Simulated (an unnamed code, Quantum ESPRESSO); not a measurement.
# 1T-NiSe2, layer by layer, part 7 of 9

Aim: screening, gap and ionisation potential of 1T-NiSe2 against the number of layers.

Quantum ESPRESSO 7.5; plane-wave DFT, PBEsol, GBRV ultrasoft pseudopotentials; geometry by the unnamed code with PAW datasets.

So far. Step 13 (Potential by pp.x, 2 layers): The slope in the vacuum is 0.100 eV/Å for an applied 0.10 V/Å, as it should be. Step 14 (Bands along a path, 2 layers: no field): By band count these two levels touch or overlap: there is no gap, and they are no band edges.

### Step 16. Relaxation with the unnamed code, 3 layers

Level of this step: plane-wave DFT, PBE-D3(BJ), unnamed-code PAW (unnamed code).

System of this step: 1T-NiSe2, 3 layers, AA stacking. The cell holds 9 atoms: 6 Se and 3 Ni. Its edges and angles: a = 3.550 Å, b = 3.550 Å, c = 30.324 Å, α = 90.0°, β = 90.0°, γ = 120.0°. It derives from NiSe2. Vacuum lies along c.

Contents of input.yaml:

```yaml
crystal:
  lattice:
    - [3.55, 0.0, 0.0]
    - [-1.775, 3.0743901834, 0.0]
    - [0.0, 0.0, 30.3244520966]
  atoms:
    - { symbol: Se, position: [0.6666666667, 0.3333333333, 0.2803018492] }
    - { symbol: Ni, position: [0.0, 0.0, 0.3172602092] }
    - { symbol: Se, position: [0.3333333333, 0.6666666667, 0.3542185692] }
    - { symbol: Se, position: [0.6666666667, 0.3333333333, 0.46304164] }
    - { symbol: Ni, position: [0.0, 0.0, 0.5] }
    - { symbol: Se, position: [0.3333333333, 0.6666666667, 0.53695836] }
    - { symbol: Se, position: [0.6666666667, 0.3333333333, 0.6457814308] }
    - { symbol: Ni, position: [0.0, 0.0, 0.6827397908] }
    - { symbol: Se, position: [0.3333333333, 0.6666666667, 0.7196981508] }
kpoints:
  mp_grid: { grid: [12, 12, 1] }
hamiltonian:
  xc: pbe
  dispersion: d3bj
scf:
  occupations: { method: fermi_dirac, width: 0.05 }
  convergence: { dr2_threshold: 1.0e-08 }
efield:
  axis: 3
  dipole_correction: true
  ramp_position: 0.97
  ramp_width: 0.04
relax:
  f_tol: 0.01
  cell: { fix: [c, alpha, beta] }
output:
  write_potential: true
  write_density: true
  volumetric_format: npy
```

Command:

```bash
dft run input.yaml --threads 4 --pin off --max-ram 16384MiB --backend cpu --events-out ev --progress --plain --runs-dir out
```

Numbers of over 12 decimals in the logs are rounded to 6 here.

The log of the run:

```text
[...]
Crystal: 9 atoms, lattice volume = 330.964 Å³
Basis set: ecut = 420 eV, 6383 PW (Γ), exchange–correlation on 48×48×432 points (8 copies of the dense FFT grid, shifted against one another)
Bands: 90, of which v1, the nominal top of the filled ones, is band 75 counted from 1 (74 counted from 0)
Symmetry: 6 space group operations
k-points: 19 of 144 (time reversal used)
[...]
SCF iter   1: F=—  HF=-50338.485401 eV  |F-HF|=—  |Δ(HF+E_count)|=         —  Δρ=4.40e-3  dr2=1.90e-1  ethr=1.77e-3  p=0.000 e·Å  D=5.13e-5 V/Å  ΔV_dip=-0.00 eV  dr2_dipole=1.33e-7  V_vac-E_F(+/−)=4.76/4.76 eV  ⟨swp⟩=7.8  Hψ=6976  notcnv=0  defer=14
[...]
SCF iter  10: F=-50338.471689 eV  HF=-50338.471689 eV  |F-HF|=1.40e-8  |Δ(HF+E_count)|=  6.26e-10  Δρ=6.70e-7  dr2=1.38e-9  ethr=6.67e-12  p=0.000 e·Å  D=1.61e-6 V/Å  ΔV_dip=-0.00 eV  dr2_dipole=3.83e-14  V_vac-E_F(+/−)=4.77/4.77 eV  ⟨swp⟩=7.3  Hψ=10875  notcnv=0
SCF 1 converged in 10 iterations: F = -50338.471689 eV  dr2 = 1.38e-9
[...]
relax step   1: F+E_penalty+E_count = -50338.47168890 eV  Δ(F+E_penalty+E_count) = +0.000e0 eV  max|allowed force component| = 1.358e0 eV/Å  Δτ_max = 0.0000 Å  P = +2.260 GPa  Ω = 330.964 Å³  fix = [c, alpha, beta]  reactions: c +2.846 GPa  (10 SCF iters, accepted)
Crystal: 9 atoms, lattice volume = 320.466 Å³
Basis set: ecut = 420 eV, 6227 PW (Γ), exchange–correlation on 48×48×432 points (8 copies of the dense FFT grid, shifted against one another)
[...]
SCF iter  10: F=-50338.985547 eV  HF=-50338.985547 eV  |F-HF|=6.54e-8  |Δ(HF+E_count)|=   1.58e-7  Δρ=1.08e-6  dr2=4.04e-9  ethr=6.67e-12  p=0.000 e·Å  D=8.11e-7 V/Å  ΔV_dip=-0.00 eV  dr2_dipole=5.79e-10  V_vac-E_F(+/−)=4.99/4.99 eV  ⟨swp⟩=8.9  Hψ=11331  notcnv=0
SCF 2 converged in 10 iterations: F = -50338.985547 eV  dr2 = 4.04e-9
relax step   2: F+E_penalty+E_count = -50338.98554706 eV  Δ(F+E_penalty+E_count) = -5.139e-1 eV  max|allowed force component| = 1.778e-1 eV/Å  Δτ_max = 0.1951 Å  P = -0.149 GPa  Ω = 320.466 Å³  energy of the carried Pulay correction = +8.116e-4 eV  fix = [c, alpha, beta]  reactions: c -1.089 GPa  (10 SCF iters, accepted)
Crystal: 9 atoms, lattice volume = 320.910 Å³
Basis set: ecut = 420 eV, 6239 PW (Γ), exchange–correlation on 48×48×432 points (8 copies of the dense FFT grid, shifted against one another)
[...]
SCF iter  10: F=-50339.088605 eV  HF=-50339.088605 eV  |F-HF|=6.32e-9  |Δ(HF+E_count)|=   1.33e-7  Δρ=1.49e-6  dr2=5.17e-9  ethr=6.67e-12  p=-0.000 e·Å  D=-8.71e-7 V/Å  ΔV_dip=0.00 eV  dr2_dipole=1.10e-10  V_vac-E_F(+/−)=5.01/5.01 eV  ⟨swp⟩=8.4  Hψ=10874  notcnv=0
SCF 3 converged in 10 iterations: F = -50339.088605 eV  dr2 = 5.17e-9
relax step   3: F+E_penalty+E_count = -50339.08860496 eV  Δ(F+E_penalty+E_count) = -1.031e-1 eV  max|allowed force component| = 1.658e-1 eV/Å  Δτ_max = 0.1938 Å  P = -0.322 GPa  Ω = 320.910 Å³  energy of the carried Pulay correction = +7.768e-4 eV  fix = [c, alpha, beta]  reactions: c -1.322 GPa  (10 SCF iters, accepted)
[...]
relax step   4: F+E_penalty+E_count = -50339.18897667 eV  Δ(F+E_penalty+E_count) = -1.004e-1 eV  max|allowed force component| = 9.903e-2 eV/Å  Δτ_max = 0.1966 Å  P = -0.375 GPa  Ω = 322.241 Å³  energy of the carried Pulay correction = +6.725e-4 eV  fix = [c, alpha, beta]  reactions: c -1.272 GPa  (11 SCF iters, accepted)
[...]
relax step   5: F+E_penalty+E_count = -50339.25650814 eV  Δ(F+E_penalty+E_count) = -6.753e-2 eV  max|allowed force component| = 1.149e-1 eV/Å  Δτ_max = 0.1945 Å  P = -0.209 GPa  Ω = 324.412 Å³  energy of the carried Pulay correction = +5.035e-4 eV  fix = [c, alpha, beta]  reactions: c -0.744 GPa  (11 SCF iters, accepted)
[...]
relax step   6: F+E_penalty+E_count = -50339.27610298 eV  Δ(F+E_penalty+E_count) = -1.959e-2 eV  max|allowed force component| = 3.337e-2 eV/Å  Δτ_max = 0.1246 Å  P = -0.063 GPa  Ω = 327.871 Å³  energy of the carried Pulay correction = +2.364e-4 eV  fix = [c, alpha, beta]  reactions: c -0.164 GPa  (10 SCF iters, accepted)
[...]
relax step   7: F+E_penalty+E_count = -50339.27684055 eV  Δ(F+E_penalty+E_count) = -7.376e-4 eV  max|allowed force component| = 1.774e-2 eV/Å  Δτ_max = 0.0429 Å  P = +0.020 GPa  Ω = 328.653 Å³  energy of the carried Pulay correction = +1.764e-4 eV  fix = [c, alpha, beta]  reactions: c +0.043 GPa  (9 SCF iters, accepted)
[...]
relax step   8: F+E_penalty+E_count = -50339.27697077 eV  Δ(F+E_penalty+E_count) = -1.302e-4 eV  max|allowed force component| = 3.725e-3 eV/Å  Δτ_max = 0.0094 Å  P = -0.003 GPa  Ω = 328.524 Å³  energy of the carried Pulay correction = +1.863e-4 eV  fix = [c, alpha, beta]  reactions: c -0.004 GPa  (8 SCF iters, accepted)
[...]
SCF iter   5: F=-50339.276803 eV  HF=-50339.276803 eV  |F-HF|=1.97e-8  |Δ(HF+E_count)|=   7.40e-9  Δρ=9.23e-7  dr2=3.03e-9  ethr=6.67e-12  p=-0.000 e·Å  D=-9.42e-6 V/Å  ΔV_dip=0.00 eV  dr2_dipole=2.49e-13  V_vac-E_F(+/−)=5.08/5.08 eV  ⟨swp⟩=12.2  Hψ=13950  notcnv=0
SCF 9 converged in 5 iterations: F = -50339.276803 eV  dr2 = 3.03e-9
relax step   9: F+E_penalty+E_count = -50339.27680291 eV  Δ(F+E_penalty+E_count) = +1.679e-4 eV  max|allowed force component| = 3.752e-3 eV/Å  Δτ_max = 0.0000 Å  P = -0.003 GPa  Ω = 328.524 Å³  fix = [c, alpha, beta]  reactions: c -0.004 GPa  stress off target by 2.62e-3 GPa on what of the cell is left free  SCF on the basis re-selected at this cell (its energy is not comparable with the rows above)  (5 SCF iters)
[...]
WARN: The input density's exchange-correlation potential varies sharply where the density is thin. Do not read a vacuum level from v_tot or v_xc, or from such a field of the output density. On a cell that repeats whose density bears no net charge and no dipole along the vacuum's axis use v_es (v_loc + v_h of the components); under efield.dipole_correction with no amplitude use v_es + v_field, which holds any external [...]
SCF converged after 5 iterations
Free energy (F): -50339.276803 eV
[...]
Internal energy: -50339.234264 eV  (E = F + TS)
E sigma→0 (E₀):  -50339.255534 eV
Entropy (-TS):   -0.042539 eV (-4.727 meV/atom)
Fermi energy:    3.277978 eV
Dipole field:    D = -0.000009 V/Å  (p = -0.000016 e·Å, saw-weighted, corrected)
Work function:   Φ+ = 5.0771 eV   Φ− = 5.0768 eV
[...]
--- Forces (eV/Å), atoms counted from 1 ---
  atom   1  Se    -0.00000000    -0.00000000     0.00182568
  atom   2  Ni     0.00000000    -0.00000000     0.00048902
  atom   3  Se     0.00000000     0.00000000    -0.00281296
  atom   4  Se     0.00000000     0.00000000    -0.00375176
  atom   5  Ni     0.00000000    -0.00000000    -0.00000174
  atom   6  Se     0.00000000     0.00000000     0.00369527
  atom   7  Se     0.00000000     0.00000000     0.00286826
  atom   8  Ni     0.00000000     0.00000000    -0.00056110
  atom   9  Se     0.00000000     0.00000000    -0.00175065
  max |Σ_I F_I| component: 1.98e-8 eV/Å
--- Stress (GPa, compression-positive) ---
       -0.002618       0.000000      -0.000000
        0.000000      -0.002618       0.000000
       -0.000000       0.000000      -0.004442
  P = ⅓ Tr σ = -0.0032 GPa (-0.032 kbar)
--- Band table (eV; the first three rows and the last of 19) ---
  k-point 0: bands = [... 71 lower, 3.2519, 3.2519, 3.2921, 4.4305, 4.4305, 4.5202, 4.7897, 4.7897, ... 11 higher]
  k-point 1: bands = [... 71 lower, 2.9436, 3.1747, 3.6530, 3.9302, 4.3575, 4.4056, 4.6310, 4.7528, ... 11 higher]
  k-point 2: bands = [... 71 lower, 2.6436, 2.8468, 2.9084, 3.4459, 3.8518, 4.2155, 4.2240, 4.6974, ... 11 higher]
  k-point 18: bands = [... 71 lower, 1.6283, 1.6283, 1.8075, 1.8075, 3.1657, 3.1657, 3.9988, 3.9988, ... 11 higher]
--- Relaxed structure (8 steps of the walk, 8 accepted, 1 SCFs on fresh bases) ---
[...]
cell:  # Å, volume = 328.5239 Å³
    - [3.536891, 0.0, 0]
    - [-1.768446, 3.063038, 0]
    - [0, 0, 30.3244520966]
  atoms:
    - { symbol: Se, position: [0.666667, 0.333333, 0.301670] }
    - { symbol: Ni, position: [1.6194469539726986e-17, 0, 0.342875] }
    - { symbol: Se, position: [0.333333, 0.666667, 0.382979] }
    - { symbol: Se, position: [0.666667, 0.333333, 0.459297] }
    - { symbol: Ni, position: [0, 0, 0.500000] }
    - { symbol: Se, position: [0.333333, 0.666667, 0.540704] }
    - { symbol: Se, position: [0.666667, 0.333333, 0.617021] }
    - { symbol: Ni, position: [-1.619465347469946e-17, 0, 0.657125] }
    - { symbol: Se, position: [0.333333, 0.666667, 0.698329] }
```

The job ended after 2.7 min (4 threads of Arm Neoverse V1, shared host; peak memory 1.2 GiB; 11 min of CPU time).

Relaxation path:

| step | energy less that of the first step (eV) | largest force component (eV/Å) | pressure (GPa) | volume (Å³) |
| --- | --- | --- | --- | --- |
| 1 | 0.0000 | 1.3583 | 2.26 | 330.96 |
| 2 | -0.5139 | 0.1778 | -0.15 | 320.47 |
| 3 | -0.6169 | 0.1658 | -0.32 | 320.91 |
| 4 | -0.7173 | 0.0990 | -0.38 | 322.24 |
| 5 | -0.7848 | 0.1149 | -0.21 | 324.41 |
| 6 | -0.8044 | 0.0334 | -0.06 | 327.87 |
| 7 | -0.8052 | 0.0177 | 0.02 | 328.65 |
| 8 | -0.8053 | 0.0037 | 0.00 | 328.52 |
| 9* | -0.8051 | 0.0038 | 0.00 | 328.52 |

Relaxation steps marked * repeat the geometry before them on a plane-wave basis chosen anew for their cell, so energy and pressure can jump there.

Forces are held to the 6 operations that the run works with; a distortion that breaks them can't arise in this run.

| cell as run | before | after | change |
| --- | --- | --- | --- |
| a (Å) | 3.550 | 3.537 | -0.4 % |
| b (Å) | 3.550 | 3.537 | -0.4 % |

The atoms that moved most (Å, along periodic axes as changes of fractional coordinates times the final cell, across vacuum about the mean position):

| atom | dx | dy | dz | length |
| --- | --- | --- | --- | --- |
| Se7 | 0.000 | 0.000 | -0.872 | 0.872 |
| Se3 | 0.000 | 0.000 | 0.872 | 0.872 |
| Ni8 | 0.000 | 0.000 | -0.777 | 0.777 |
| Ni2 | 0.000 | 0.000 | 0.777 | 0.777 |
| Se9 | 0.000 | 0.000 | -0.648 | 0.648 |
| Se1 | 0.000 | 0.000 | 0.648 | 0.648 |
| Se6 | 0.000 | 0.000 | 0.114 | 0.114 |
| Se4 | 0.000 | 0.000 | -0.114 | 0.114 |

This step gave:

| Property | Result |
| --- | --- |
| free energy | -50339.2768 eV |
| energy at zero smearing | -50339.2555 eV |
| smearing term TS | 0.04254 eV |
| Fermi energy | 3.278 eV |
| work function of the upper face | 5.077 eV |
| work function of the lower face | 5.077 eV |
| dipole along the normal | -1.61e-5 e·Å |

### Step 17. Self-consistent run, 3 layers: no field

Level of this step: plane-wave DFT, PBEsol, GBRV ultrasoft pseudopotentials (Quantum ESPRESSO 7.5).

Contents of n3.f0.in:

```
&control
  prefix = 'n3.f0'
  outdir = './out'
  pseudo_dir = './pseudo'
  calculation = 'scf'
  tprnfor = .true.
  tefield = .true.
  dipfield = .true.
/
&system
  ibrav = 0
  nat = 9
  ntyp = 2
  ecutwfc = 40
  ecutrho = 200
  occupations = 'smearing'
  smearing = 'fd'
  degauss = 0.004
  edir = 3
  emaxpos = 0.97
  eopreg = 0.04
  eamp = 0.0
  nbnd = 49
/
&electrons
  conv_thr = 1e-09
  mixing_beta = 0.4
  electron_maxstep = 120
  mixing_mode = 'plain'
/
ATOMIC_SPECIES
  Se  78.9710  se_pbesol_v1.uspp.F.UPF
  Ni  58.6934  ni_pbesol_v1.4.uspp.F.UPF
CELL_PARAMETERS angstrom
  3.53689109693389 0.00000000000000 0.00000000000000
  -1.76844554846695 3.06303754036376 0.00000000000000
  0.00000000000000 0.00000000000000 30.32445209660000
ATOMIC_POSITIONS crystal
  Se  0.666666666667 0.333333333333 0.301669936926
  Ni  0.000000000000 -0.000000000000 0.342874547817
  Se  0.333333333333 0.666666666667 0.382978555356
  Se  0.666666666667 0.333333333333 0.459296901552
  Ni  0.000000000000 -0.000000000000 0.500000432499
  Se  0.333333333333 0.666666666667 0.540704057162
  Se  0.666666666667 0.333333333333 0.617020992407
  Ni  -0.000000000000 -0.000000000000 0.657125161258
  Se  0.333333333333 0.666666666667 0.698329415023
K_POINTS automatic
  12 12 1 0 0 0
```

Command:

```bash
OMP_NUM_THREADS=1 mpirun -n 4 pw.x -nk 4 -in n3.f0.in > n3.f0.out
```

The log of the run:

```text
[banner, memory and clock lines left out]
Program PWSCF v.7.5 starts
[...]
number of electrons       =        90.00
     number of Kohn-Sham states=           49
     kinetic-energy cutoff     =      40.0000  Ry
     charge density cutoff     =     200.0000  Ry
[...]
number of k points=    74  Fermi-Dirac smearing, width (Ry)=  0.0040
[...]
Dense  grid:   105581 G-vectors     FFT dimensions: (  32,  32, 270)
[...]
negative rho (up, down):  1.605E-03 0.000E+00
[...]
Starting wfcs are   63 randomized atomic wfcs
[...]
negative rho (up, down):  1.624E-05 0.000E+00
[...]
estimated scf accuracy    <     139.10100829 Ry
[...]
negative rho (up, down):  2.141E-05 0.000E+00
[...]
estimated scf accuracy    <     152.36907436 Ry
[...]
negative rho (up, down):  3.429E-05 0.000E+00
[...]
estimated scf accuracy    <     173.31094119 Ry
[...]
negative rho (up, down):  4.103E-05 0.000E+00
[...]
estimated scf accuracy    <     169.99350908 Ry
[...]
negative rho (up, down):  5.273E-05 0.000E+00
[...]
estimated scf accuracy    <      47.07868295 Ry
[...]
negative rho (up, down):  1.334E-04 0.000E+00
[...]
estimated scf accuracy    <       3.70655658 Ry
[...]
negative rho (up, down):  8.409E-04 0.000E+00
[...]
estimated scf accuracy    <       1.38823990 Ry
[...]
negative rho (up, down):  1.984E-03 0.000E+00
[...]
estimated scf accuracy    <       1.63690478 Ry
[...]
negative rho (up, down):  9.531E-04 0.000E+00
[...]
estimated scf accuracy    <       2.86564755 Ry
[...]
negative rho (up, down):  5.232E-04 0.000E+00
[...]
estimated scf accuracy    <       3.20111130 Ry
[...]
negative rho (up, down):  1.032E-03 0.000E+00
[...]
estimated scf accuracy    <       0.68695737 Ry
[...]
negative rho (up, down):  1.708E-03 0.000E+00
[...]
estimated scf accuracy    <       0.58814804 Ry
[...]
negative rho (up, down):  1.913E-03 0.000E+00
[...]
estimated scf accuracy    <       0.30494764 Ry
[...]
negative rho (up, down):  1.909E-03 0.000E+00
[...]
estimated scf accuracy    <       0.23051788 Ry
[...]
negative rho (up, down):  1.794E-03 0.000E+00
[...]
estimated scf accuracy    <       0.28196532 Ry
[...]
negative rho (up, down):  1.662E-03 0.000E+00
[...]
estimated scf accuracy    <       0.01486402 Ry
[...]
negative rho (up, down):  1.490E-03 0.000E+00
[...]
estimated scf accuracy    <       0.00248406 Ry
[...]
negative rho (up, down):  1.523E-03 0.000E+00
[...]
estimated scf accuracy    <       0.00035870 Ry
[...]
negative rho (up, down):  1.539E-03 0.000E+00
[...]
estimated scf accuracy    <       0.00007045 Ry
[...]
negative rho (up, down):  1.542E-03 0.000E+00
[...]
estimated scf accuracy    <       0.00001669 Ry
[...]
negative rho (up, down):  1.539E-03 0.000E+00
[...]
estimated scf accuracy    <       0.00000605 Ry
[...]
negative rho (up, down):  1.534E-03 0.000E+00
[...]
estimated scf accuracy    <       0.00000268 Ry
[...]
negative rho (up, down):  1.533E-03 0.000E+00
[...]
estimated scf accuracy    <       0.00000398 Ry
[...]
negative rho (up, down):  1.533E-03 0.000E+00
[...]
estimated scf accuracy    <       0.00000045 Ry
[...]
negative rho (up, down):  1.531E-03 0.000E+00
[...]
estimated scf accuracy    <       0.00000133 Ry
[...]
negative rho (up, down):  1.529E-03 0.000E+00
[...]
estimated scf accuracy    <       0.00000007 Ry
[...]
negative rho (up, down):  1.529E-03 0.000E+00
[...]
estimated scf accuracy    <       0.00000002 Ry
[...]
negative rho (up, down):  1.529E-03 0.000E+00
[...]
estimated scf accuracy    <          1.2E-09 Ry
[...]
negative rho (up, down):  1.529E-03 0.000E+00
[...]
Total length         55.0127 bohr
[...]
estimated scf accuracy    <          3.9E-09 Ry
[...]
negative rho (up, down):  1.528E-03 0.000E+00
[...]
Computed dipole along edir(3) :
        Dipole                0.0001 Ry au,          0.0002 Debye
        Dipole field          0.0000 Ry au,
        Potential amp.       -0.0000 Ry
        Total length         55.0127 bohr
[...]
the Fermi energy is     2.0964 ev
!    total energy              =   -1289.27187665 Ry
     estimated scf accuracy    <          2.0E-10 Ry
     smearing contrib. (-TS)   =      -0.00362488 Ry
     internal energy E=F+TS    =   -1289.26825177 Ry
[...]
one-electron contribution =   -8373.53126311 Ry
     hartree contribution      =    4201.84097519 Ry
     xc contribution           =    -281.97415757 Ry
     ewald contribution        =    3164.39619371 Ry
     electric field correction =       0.00000000 Ry
     convergence has been achieved in  30 iterations
     negative rho (up, down):  1.528E-03 0.000E+00
[...]
Total force =     0.023417     Total SCF correction =     0.000053
[...]
```

Numbers from this step:

```
free energy                          : -17541.4375 eV
energy at zero smearing              : -17541.4128 eV
Fermi energy                         : 2.096 eV
dipole along the normal              : 4.16e-5 e·Å
valence top, on the run's zero       : 3.267 eV
conduction bottom, on the run's zero : 1.977 eV
```

By band count these two levels touch or overlap: there is no gap, and they are no band edges.

### Step 18. Electrostatic potential, 3 layers

Contents of n3.f0.pot.in:

```
&inputpp
  prefix = 'n3.f0'
  outdir = './out'
  filplot = 'n3.f0.pot.dat'
  plot_num = 11
/
```

Command:

```bash
OMP_NUM_THREADS=1 mpirun -n 4 pp.x -in n3.f0.pot.in > n3.f0.pot.out
```

Read from the output:

```
work function of the upper face                                       : 5.143 eV
slope of the potential above                                          : 7.95e-5 eV/Å
upper vacuum line continued to the top atoms, over the Fermi level    : 5.142 eV
work function of the lower face                                       : 5.144 eV
slope of the potential below                                          : -7.09e-5 eV/Å
lower vacuum line continued to the bottom atoms, over the Fermi level : 5.143 eV
```

(Part 7 of 9 ends here.)

[Logs are printed without paths, hosts, clocks, repeated set-up lines and the standing remarks that a program may print on its own settings, such as how far it seeks lower states.]

[Hosts, paths, dates, database ids (printed as entryN), source tags and the programs' standing remarks are cut or masked in the printed files.]

[Maps of the electrostatic potential energy from the unnamed code leave out the sawtooth potential of an applied field or a dipole correction, so their vacuum need not be flat; planar profiles and work functions include it.]
